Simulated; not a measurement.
# Lattice dynamics of Ba3PbO (Pm-3m)

Aim: the vibrations of Ba3PbO (Pm-3m), their spectra, and whether the structure is stable.

Program: an electronic-structure code. Level of theory: DFT PBEsol, scalar-relativistic, plane waves, PAW; PAW set soft_1. Results are calculated unless marked as measured.

## 1. The starting structure

The structure is cubic, space group Pm-3m (No. 221). Conventional cell: a = 5.459 Å, b = 5.459 Å, c = 5.459 Å, α = 90.00°, β = 90.00°, γ = 90.00°. Ba has 2 O at 2.73 Å nearest. Pb has 12 Ba at 3.86 Å nearest. Nearest to O lie 6 Ba at 2.73 Å. Farther neighbours and most contacts between anions are not listed.

## 2. Relaxation

The cell and atoms are relaxed, since residual forces and stress would shift the frequencies.

Input file input.yaml:

```yaml
crystal:
  lattice:
    - [5.459, 0.0, 0.0]
    - [0.0, 5.459, 0.0]
    - [0.0, 0.0, 5.459]
  atoms:
    - { symbol: Ba, position: [0.0, 0.5, 0.5] }
    - { symbol: Ba, position: [0.5, 0.0, 0.5] }
    - { symbol: Ba, position: [0.5, 0.5, 0.0] }
    - { symbol: Pb, position: [0.0, 0.0, 0.0] }
    - { symbol: O, position: [0.5, 0.5, 0.5] }
kpoints:
  mp_grid: { grid: [8, 8, 8] }
hamiltonian:
  xc: pbesol
  pseudopotentials: { kind: paw, paw: { folder: soft_1 }, xc_functional: pbe }
scf:
  occupations: { method: gaussian, width: 0.1 }
output:
  forces: true
  stress: true
  eigenvalues: true
relax:
  adjacent_minimum: "off"
  f_tol: 0.005
  max_steps: 80
  cell: { stress_tol: 0.05 }
```

The run is started by

```bash
$ dft run input.yaml --threads 4 --pin off --max-ram 10240MiB --backend cpu --events-out ev --progress --plain --runs-dir out
```

Numbers of over 12 decimals in the logs are rounded to 6 here.

Log:

```text
Engine: dft, aarch64-unknown-linux-gnu
Pseudopotentials: kind: paw
Pseudopotential: Ba, paw, valence charge 10, recommended cutoff 420 eV (normal), soft_1/Ba.paw
Pseudopotential: Pb, paw, valence charge 14, recommended cutoff 420 eV (normal), soft_1/Pb.paw
Pseudopotential: O, paw, valence charge 6, recommended cutoff 420 eV (normal), soft_1/O.paw
Functional definition: PBEsol
  exchange = pbesol_x
  correlation = pbesol_c
Crystal: 5 atoms, lattice volume = 162.682 Å³
Basis set: ecut = 420 eV, 3191 PW (Γ), exchange–correlation on 80×80×80 points (8 copies of the dense FFT grid, shifted against one another)
Bands: 30, of which v1, the nominal top of the filled ones, is band 25 counted from 1 (24 counted from 0)
Symmetry: 48 space group operations
Space group: Pm-3m (ITA 221), of the structure as read, at distance tolerance 5.5e-5 Å
k-points: 35 of 512
Non-local potential: Ba, projectors of the file, l = 0: 3, l = 1: 2, l = 2: 2, l = 3: 2
Non-local potential: Pb, projectors of the file, l = 0: 2, l = 1: 2, l = 2: 2, l = 3: 1
Non-local potential: O, projectors of the file, l = 0: 2, l = 1: 2, l = 2: 1
PAW form: soft (Blöchl's): semilocal exchange-correlation on the pseudo side does not see the compensation charge
PAW frozen core: Ba, regenerated for the run's functional, and the local potential with it (the file was generated under x = pbe(κ = 0.804, μ = 0.219515), c = pbe(β = 0.066725))
PAW frozen core: Pb, regenerated for the run's functional, and the local potential with it (the file was generated under x = pbe(κ = 0.804, μ = 0.219515), c = pbe(β = 0.066725))
PAW frozen core: O, regenerated for the run's functional, and the local potential with it (the file was generated under x = pbe(κ = 0.804, μ = 0.219515), c = pbe(β = 0.066725))
PAW one-centre angular grid: Ba, 194 points (default); XC on 64 Gauss nodes
PAW one-centre angular grid: Pb, 590 points (default); XC on 64 Gauss nodes
PAW one-centre angular grid: O, 110 points (default); XC on 64 Gauss nodes
Initial density: superposition of atomic densities (chi_scale 0.1, normalization cell, long waves kept (reshape's long-wave potential 0.00 eV rms))
Initial wavefunctions: pseudopotential atomic-orbital guess
Functional: x = pbesol(κ = 0.804, μ = 0.123457), c = pbesol(β = 0.046)
SCF iter   1: F=—  HF=-29914.732897 eV  |F-HF|=—  |Δ(HF+E_count)|=         —  Δρ=9.70e-2  dr2=1.87e1  ethr=3.10e-3  ⟨swp⟩=8.5  Hψ=5646  notcnv=0
preconditioner: auto → Kerker (q_TF=auto, 2.241 Å⁻¹)  [metal: Δε(μ)=0.052 eV  Ē_g=11.213 eV  σ=0.100 eV  W_gap=0.28  n_scr=26 (ndim 8)  ℏωp=19.3 eV  f_vac=0.000  D(μ)=2.05/eV (n_scr^D=6)]
SCF iter   2: F=—  HF=-29911.333905 eV  |F-HF|=—  |Δ(HF+E_count)|=    3.40e0  Δρ=2.32e-2  dr2=1.70e0  ethr=3.10e-3  ⟨swp⟩=3.3  Hψ=2630  notcnv=0  defer=20
SCF iter   3: F=—  HF=-29910.996696 eV  |F-HF|=—  |Δ(HF+E_count)|=   3.37e-1  Δρ=8.24e-3  dr2=1.91e-1  ethr=3.10e-3  ⟨swp⟩=2.7  Hψ=1851  notcnv=0  defer=24
SCF iter   4: F=—  HF=-29910.967141 eV  |F-HF|=—  |Δ(HF+E_count)|=   2.96e-2  Δρ=1.98e-3  dr2=1.06e-2  ethr=3.82e-4  ⟨swp⟩=3.4  Hψ=2270  notcnv=0  defer=24
SCF iter   5: F=—  HF=-29910.966678 eV  |F-HF|=—  |Δ(HF+E_count)|=   4.63e-4  Δρ=8.43e-4  dr2=3.82e-3  ethr=2.13e-5  ⟨swp⟩=2.0  Hψ=1164  notcnv=0  defer=24
SCF iter   6: F=—  HF=-29910.966148 eV  |F-HF|=—  |Δ(HF+E_count)|=   5.30e-4  Δρ=2.60e-4  dr2=3.35e-4  ethr=7.64e-6  ⟨swp⟩=2.0  Hψ=1292  notcnv=0  defer=24
SCF iter   7: F=—  HF=-29910.966037 eV  |F-HF|=—  |Δ(HF+E_count)|=   1.11e-4  Δρ=1.40e-4  dr2=7.29e-5  ethr=6.71e-7  ⟨swp⟩=2.0  Hψ=1677  notcnv=0  defer=24
SCF iter   8: F=—  HF=-29910.966060 eV  |F-HF|=—  |Δ(HF+E_count)|=   2.26e-5  Δρ=3.50e-5  dr2=6.17e-6  ethr=1.46e-7  ⟨swp⟩=2.0  Hψ=1211  notcnv=0  defer=24
SCF iter   9: F=-29910.966058 eV  HF=-29910.966058 eV  |F-HF|=4.83e-8  |Δ(HF+E_count)|=   1.47e-6  Δρ=7.84e-6  dr2=8.69e-8  ethr=2.00e-10  ⟨swp⟩=9.5  Hψ=6149  notcnv=0
SCF 1 converged in 9 iterations: F = -29910.966058 eV  dr2 = 8.69e-8
  greatest PAW one-centre occupation: 0.976 electrons in one spin orbital (limit 2), on the Pb atom at site 3 (counted from 0), in its partial waves of l = 2
relax step   1: F+E_penalty+E_count = -29910.96605814 eV  Δ(F+E_penalty+E_count) = +0.000e0 eV  max|allowed force component| = 1.549e-29 eV/Å  Δτ_max = 0.0000 Å  P = -0.937 GPa  Ω = 162.682 Å³  (9 SCF iters, dr2 threshold 1.00e-7 eV, accepted)
Crystal: 5 atoms, lattice volume = 157.140 Å³
Basis set: ecut = 420 eV, 3071 PW (Γ), exchange–correlation on 80×80×80 points (8 copies of the dense FFT grid, shifted against one another)
Initial density: handed on by an earlier stage of this run
Initial wavefunctions: those handed on with the density
iter 1 solved again at ethr=1.07e-5 eV; its pass at ethr=3.10e-3 eV (dr2=5.37e-3 eV) is discarded
SCF iter   1: F=—  HF=-29910.980349 eV  |F-HF|=—  |Δ(HF+E_count)|=         —  Δρ=1.29e-3  dr2=6.14e-3  ethr=1.07e-5  ⟨swp⟩=2.2  Hψ=6419  notcnv=0
preconditioner: auto → Kerker (q_TF=auto, 2.254 Å⁻¹)  [metal: Δε(μ)=0.102 eV  Ē_g=12.337 eV  σ=0.100 eV  W_gap=0.49  n_scr=26 (ndim 8)  ℏωp=19.6 eV  f_vac=0.000  D(μ)=0.67/eV (n_scr^D=0)]
SCF iter   2: F=—  HF=-29910.979052 eV  |F-HF|=—  |Δ(HF+E_count)|=   1.30e-3  Δρ=7.26e-4  dr2=1.89e-3  ethr=1.07e-5  ⟨swp⟩=2.0  Hψ=1283  notcnv=0
SCF iter   3: F=—  HF=-29910.978530 eV  |F-HF|=—  |Δ(HF+E_count)|=   5.23e-4  Δρ=1.34e-4  dr2=5.03e-5  ethr=3.77e-6  ⟨swp⟩=2.0  Hψ=1289  notcnv=0
SCF iter   4: F=—  HF=-29910.978562 eV  |F-HF|=—  |Δ(HF+E_count)|=   3.23e-5  Δρ=1.02e-4  dr2=1.15e-5  ethr=1.01e-7  ⟨swp⟩=2.0  Hψ=1817  notcnv=0
SCF iter   5: F=—  HF=-29910.978560 eV  |F-HF|=—  |Δ(HF+E_count)|=   1.88e-6  Δρ=2.07e-5  dr2=1.65e-6  ethr=2.29e-8  ⟨swp⟩=2.0  Hψ=1715  notcnv=0
SCF iter   6: F=-29910.978560 eV  HF=-29910.978560 eV  |F-HF|=8.97e-8  |Δ(HF+E_count)|=   1.74e-7  Δρ=5.80e-6  dr2=1.66e-7  ethr=1.00e-9  ⟨swp⟩=5.6  Hψ=4428  notcnv=0
SCF 2 converged in 6 iterations: F = -29910.978560 eV  dr2 = 1.66e-7
relax step   2: F+E_penalty+E_count = -29910.97855964 eV  Δ(F+E_penalty+E_count) = -1.250e-2 eV  max|allowed force component| = 5.404e-30 eV/Å  Δτ_max = 0.0000 Å  P = +0.405 GPa  Ω = 157.140 Å³  energy of the carried Pulay correction = +2.608e-3 eV  (6 SCF iters, dr2 threshold 5.00e-7 eV, accepted)
Crystal: 5 atoms, lattice volume = 158.772 Å³
iter 1 solved again at ethr=5.61e-7 eV; its pass at ethr=3.10e-3 eV (dr2=2.80e-4 eV) is discarded
SCF iter   1: F=—  HF=-29910.979884 eV  |F-HF|=—  |Δ(HF+E_count)|=         —  Δρ=3.93e-4  dr2=5.78e-4  ethr=5.61e-7  ⟨swp⟩=3.0  Hψ=5727  notcnv=0
eigensolver tolerance schedule calibrated: the retry pair's looser diagonalisation under-reported the residual by θ = 0.52 (0.14/decade); ethr = c·dr2/N_el runs at the constant in force after the calibration composes with the one it found (an armed cap, an earlier calibration), c = 5.3e-2
preconditioner: auto → Kerker (q_TF=auto, 2.250 Å⁻¹)  [metal: Δε(μ)=0.104 eV  Ē_g=12.373 eV  σ=0.100 eV  W_gap=0.45  n_scr=26 (ndim 8)  ℏωp=19.5 eV  f_vac=0.000  D(μ)=0.54/eV (n_scr^D=0)]
SCF iter   2: F=—  HF=-29910.979762 eV  |F-HF|=—  |Δ(HF+E_count)|=   1.22e-4  Δρ=2.19e-4  dr2=1.79e-4  ethr=5.61e-7  ⟨swp⟩=2.0  Hψ=1765  notcnv=0
SCF iter   3: F=—  HF=-29910.979749 eV  |F-HF|=—  |Δ(HF+E_count)|=   1.36e-5  Δρ=5.49e-5  dr2=6.54e-6  ethr=1.89e-7  ⟨swp⟩=2.4  Hψ=1811  notcnv=0
SCF iter   4: F=—  HF=-29910.979748 eV  |F-HF|=—  |Δ(HF+E_count)|=   7.28e-7  Δρ=4.02e-5  dr2=1.82e-6  ethr=6.90e-9  ⟨swp⟩=2.0  Hψ=1817  notcnv=0
SCF iter   5: F=-29910.979748 eV  HF=-29910.979748 eV  |F-HF|=4.79e-8  |Δ(HF+E_count)|=   3.26e-7  Δρ=5.95e-6  dr2=1.26e-7  ethr=4.33e-10  ⟨swp⟩=3.9  Hψ=4391  notcnv=0
SCF 3 converged in 5 iterations: F = -29910.979748 eV  dr2 = 1.26e-7
relax step   3: F+E_penalty+E_count = -29910.97974756 eV  Δ(F+E_penalty+E_count) = -1.188e-3 eV  max|allowed force component| = 6.442e-30 eV/Å  Δτ_max = 0.0000 Å  P = -0.016 GPa  Ω = 158.772 Å³  energy of the carried Pulay correction = +1.830e-3 eV  (5 SCF iters, dr2 threshold 4.10e-7 eV, accepted)
Initial wavefunctions: pseudopotential atomic-orbital guess (no wavefunctions were taken with the density)
iter 1 solved again at ethr=2.61e-7 eV; its pass at ethr=3.10e-3 eV (dr2=1.30e-4 eV) is discarded
SCF iter   1: F=—  HF=-29910.978072 eV  |F-HF|=—  |Δ(HF+E_count)|=         —  Δρ=5.87e-5  dr2=8.85e-7  ethr=2.61e-7  ⟨swp⟩=3.6  Hψ=8795  notcnv=0
preconditioner: auto → Kerker (q_TF=auto, 2.250 Å⁻¹)  [metal: Δε(μ)=0.104 eV  Ē_g=12.362 eV  σ=0.100 eV  W_gap=0.46  n_scr=26 (ndim 8)  ℏωp=19.5 eV  f_vac=0.000  D(μ)=0.56/eV (n_scr^D=0)]
SCF iter   2: F=—  HF=-29910.978110 eV  |F-HF|=—  |Δ(HF+E_count)|=   3.77e-5  Δρ=2.92e-5  dr2=2.99e-7  ethr=1.77e-9  ⟨swp⟩=2.0  Hψ=1840  notcnv=0
SCF iter   3: F=—  HF=-29910.978110 eV  |F-HF|=—  |Δ(HF+E_count)|=   2.64e-7  Δρ=1.19e-5  dr2=6.29e-8  ethr=5.97e-10  ⟨swp⟩=2.0  Hψ=1635  notcnv=0
SCF iter   4: F=—  HF=-29910.978110 eV  |F-HF|=—  |Δ(HF+E_count)|=   4.02e-8  Δρ=1.29e-6  dr2=8.33e-9  ethr=1.26e-10  ⟨swp⟩=2.0  Hψ=1715  notcnv=0
SCF iter   5: F=—  HF=-29910.978110 eV  |F-HF|=—  |Δ(HF+E_count)|=   1.60e-9  Δρ=6.06e-7  dr2=1.94e-9  ethr=1.67e-11  ⟨swp⟩=1.1  Hψ=1054  notcnv=0
SCF iter   6: F=—  HF=-29910.978110 eV  |F-HF|=—  |Δ(HF+E_count)|=  5.13e-10  Δρ=1.40e-7  dr2=6.15e-11  ethr=3.87e-12  ⟨swp⟩=3.0  Hψ=1845  notcnv=0
SCF iter   7: F=-29910.978110 eV  HF=-29910.978110 eV  |F-HF|=1.46e-11  |Δ(HF+E_count)|=  1.46e-11  Δρ=4.34e-8  dr2=4.68e-12  ethr=1.00e-12  ⟨swp⟩=5.0  Hψ=3313  notcnv=0
SCF 4 converged in 7 iterations: F = -29910.978110 eV  dr2 = 4.68e-12
relax step   4: F+E_penalty+E_count = -29910.97811020 eV  Δ(F+E_penalty+E_count) = +1.637e-3 eV  max|allowed force component| = 3.629e-30 eV/Å  Δτ_max = 0.0000 Å  P = -0.030 GPa  Ω = 158.772 Å³  stress off target by 3.04e-2 GPa  SCF on the basis re-selected at this cell (its energy is not comparable with the rows above)  (7 SCF iters)
basis re-selected at this cell: Δ(F+E_penalty+E_count) = +1.637e-3 eV, ΔP = -0.015 GPa vs the last step (what re-selecting the basis moved, of the pressure what is left beyond the Pulay correction that the steps carried, after the strain that the cell walked since its last selection, with what the two solves' SCF thresholds leave and, on support functions, any second-order correction that the steps lacked; it is no m [...]
SCF converged after 7 iterations
Free energy (F): -29910.978110 eV
Harris-Foulkes:  -29910.978110 eV  (|F-HF|=1.46e-11)
Internal energy: -29910.975296 eV  (E = F + TS)
E sigma→0 (E₀):  -29910.976703 eV
Entropy (-TS):   -0.002814 eV (-0.563 meV/atom)
Fermi energy:    9.694547 eV
--- Per-component energies (eV) ---
  E_band       = -159.657375
  E_kinetic    = 943.316665
  E_local      = -2420.967107  (includes V_loc(G=0)·N_el)
  E_nonlocal   = 644.467790
  E_hartree    = 868.377597
  E_xc         = -864.343601
  E_vxc        = -613.751111  (∫ρ·V_xc dr)
  E_paw        = -25734.995729  (= ΣΔE_a)
  E_vpaw       = -449.479590  (= ΣTr[D̂ρ^β])
  E_aug_tail   = 0.000731  (compensation charges beyond the density's cutoff)
  E_ewald      = -3347.383413
  E_core_change = 0.551771  (= ΣΔE_core)
  E_smearing   = -0.002814  (= −TS)
  E_closure    = -0.000000  (closes the sum)
  Σ components = -29910.978110   (vs F -29910.978110, Δ=0.00e0)
--- Forces (eV/Å), atoms counted from 1 ---
  atom   1  Ba     0.00000000     0.00000000     0.00000000
  atom   2  Ba     0.00000000     0.00000000     0.00000000
  atom   3  Ba     0.00000000     0.00000000    -0.00000000
  atom   4  Pb    -0.00000000    -0.00000000     0.00000000
  atom   5  O      0.00000000     0.00000000     0.00000000
  max |Σ_I F_I| component: 1.08e-29 eV/Å
--- Stress (GPa, compression-positive) ---
       -0.030360       0.000000       0.000000
        0.000000      -0.030360       0.000000
        0.000000       0.000000      -0.030360
  P = ⅓ Tr σ = -0.0304 GPa (-0.304 kbar)
--- Band table (eV; the first three rows and the last of 35) ---
  k-point 0: bands = [... 21 lower, 6.9708, 9.5430, 9.5430, 9.8044, 9.8044, 9.8044, 10.2655, 10.2655, ... 1 higher]
  k-point 1: bands = [... 21 lower, 6.9545, 9.0740, 9.6425, 9.6425, 9.6851, 9.8463, 10.1776, 10.5019, ... 1 higher]
  k-point 2: bands = [... 21 lower, 6.9188, 8.2935, 9.3838, 9.3838, 9.9600, 10.0877, 10.5195, 11.0363, ... 1 higher]
  k-point 34: bands = [... 21 lower, 5.3032, 9.6350, 9.6350, 9.6350, 10.6889, 10.6889, 10.6889, 11.9309, ... 1 higher]
--- Relaxed structure (3 steps of the walk, 3 accepted, 1 SCFs on fresh bases) ---
  F+E_penalty+E_count = -29910.97811020 eV   max|allowed force component| = 3.629e-30 eV/Å   (the final SCF, on the basis selected at the relaxed cell)
  cell:  # Å, volume = 158.7724 Å³
    - [5.414916, 0, 0]
    - [0, 5.414916, 0]
    - [0, 0, 5.414916]
  atoms:
    - { symbol: Ba, position: [0, 0.5, 0.5] }
    - { symbol: Ba, position: [0.5, 0, 0.5] }
    - { symbol: Ba, position: [0.5, 0.5, 0] }
    - { symbol: Pb, position: [0, 0, 0] }
    - { symbol: O, position: [0.5, 0.5, 0.5] }
```

The job ended after 13 s (4 threads of Arm Neoverse V1, shared host; peak memory 0.57 GiB).

The steps of the relaxation:

```
step  energy less that of the first step (eV)  largest force component (eV/Å)  pressure (GPa)  volume (Å³)
   1                                   0.0000                          0.0000           -0.94       162.68
   2                                  -0.0125                          0.0000            0.41       157.14
   3                                  -0.0137                          0.0000           -0.02       158.77
  4*                                  -0.0121                          0.0000           -0.03       158.77
```

Relaxation steps marked * repeat the geometry before them on a plane-wave basis chosen anew for their cell, so energy and pressure can jump there.

Forces are held to the 48 operations that the run works with; a distortion that breaks them can't arise in this run.

```
conventional cell, symmetrised  before  after  change
                         a (Å)   5.459  5.415  -0.8 %
                         b (Å)   5.459  5.415  -0.8 %
                         c (Å)   5.459  5.415  -0.8 %
              volume (Å³/atom)   32.54  31.75  -2.4 %
```

Final coordinates:

```xyz
5
Lattice="5.4149 0.0000 0.0000 0.0000 5.4149 0.0000 0.0000 0.0000 5.4149" Properties=species:S:1:pos:R:3 pbc="T T T"
Ba    0.0000    2.7075    2.7075
Ba    2.7075    0.0000    2.7075
Ba    2.7075    2.7075    0.0000
Pb    0.0000    0.0000    0.0000
O     2.7075    2.7075    2.7075
```

Numbers from this step:

| Quantity | Value |
| --- | --- |
| pressure | -0.03036 GPa |
| volume per atom | 31.75 Å³ |
| gap on the k-mesh | 0 eV |

In this step the volume went from 32.54 to 31.75 Å³/atom.

## 3. Relaxing to small forces for the phonons

Phonons need a cell at rest on their own settings, so the relaxation is repeated with tight tolerances on forces and stress on the k mesh and occupations of the first response run.

input.yaml, the sections that differ from step 2:

```yaml
crystal:
  lattice:
    - [5.4149158585, 0.0, 0.0]
    - [0.0, 5.4149158585, 0.0]
    - [0.0, 0.0, 5.4149158585]
  atoms:
    - { symbol: Ba, position: [0.0, 0.5, 0.5] }
    - { symbol: Ba, position: [0.5, 0.0, 0.5] }
    - { symbol: Ba, position: [0.5, 0.5, 0.0] }
    - { symbol: Pb, position: [0.0, 0.0, 0.0] }
    - { symbol: O, position: [0.5, 0.5, 0.5] }
scf:
  occupations: { method: methfessel_paxton, width: 0.2 }
relax:
  adjacent_minimum: "off"
  f_tol: 0.001
  max_steps: 60
  cell: { stress_tol: 0.01 }
# kpoints, hamiltonian, output: as in step 2
```

Log:

```text
[...]
Crystal: 5 atoms, lattice volume = 158.772 Å³
Basis set: ecut = 420 eV, 3071 PW (Γ), exchange–correlation on 80×80×80 points (8 copies of the dense FFT grid, shifted against one another)
Bands: 30, of which v1, the nominal top of the filled ones, is band 25 counted from 1 (24 counted from 0)
Symmetry: 48 space group operations
[...]
k-points: 35 of 512
[...]
--- Relaxed structure (3 steps of the walk, 3 accepted, 1 SCFs on fresh bases) ---
[...]
cell:  # Å, volume = 158.6667 Å³
    - [5.413714, 0, 0]
    - [0, 5.413714, 0]
    - [0, 0, 5.413714]
  atoms:
    - { symbol: Ba, position: [0, 0.5, 0.5] }
    - { symbol: Ba, position: [0.5, 0, 0.5] }
    - { symbol: Ba, position: [0.5, 0.5, 0] }
    - { symbol: Pb, position: [0, 0, 0] }
    - { symbol: O, position: [0.5, 0.5, 0.5] }
[key lines of the parts left out:]
SCF converged after 6 iterations
Free energy (F): -29910.976206 eV
Fermi energy:    9.695484 eV
P = ⅓ Tr σ = -0.0005 GPa (-0.005 kbar)
```

Wall time 12 s (4 threads); peak memory 0.57 GiB; 47 s of CPU time.

Little changed from the start: no atom moved by 0.005 Å and no cell edge by 0.1 %.

This step gave:

| Property | Result |
| --- | --- |
| pressure | -4.91e-4 GPa |
| volume per atom | 31.73 Å³ |

The forces vanish by symmetry and the pressure is 0.000 GPa, within the tolerances set. The cell now holds 31.73 Å³/atom.

(Part 1 of 3 ends here.)

[Logs are printed without paths, hosts, clocks, repeated set-up lines and the standing remarks that a program may print on its own settings, such as how far it seeks lower states.]

[Hosts, paths, dates, database ids (printed as entryN), source tags and the programs' standing remarks are cut or masked in the printed files.]
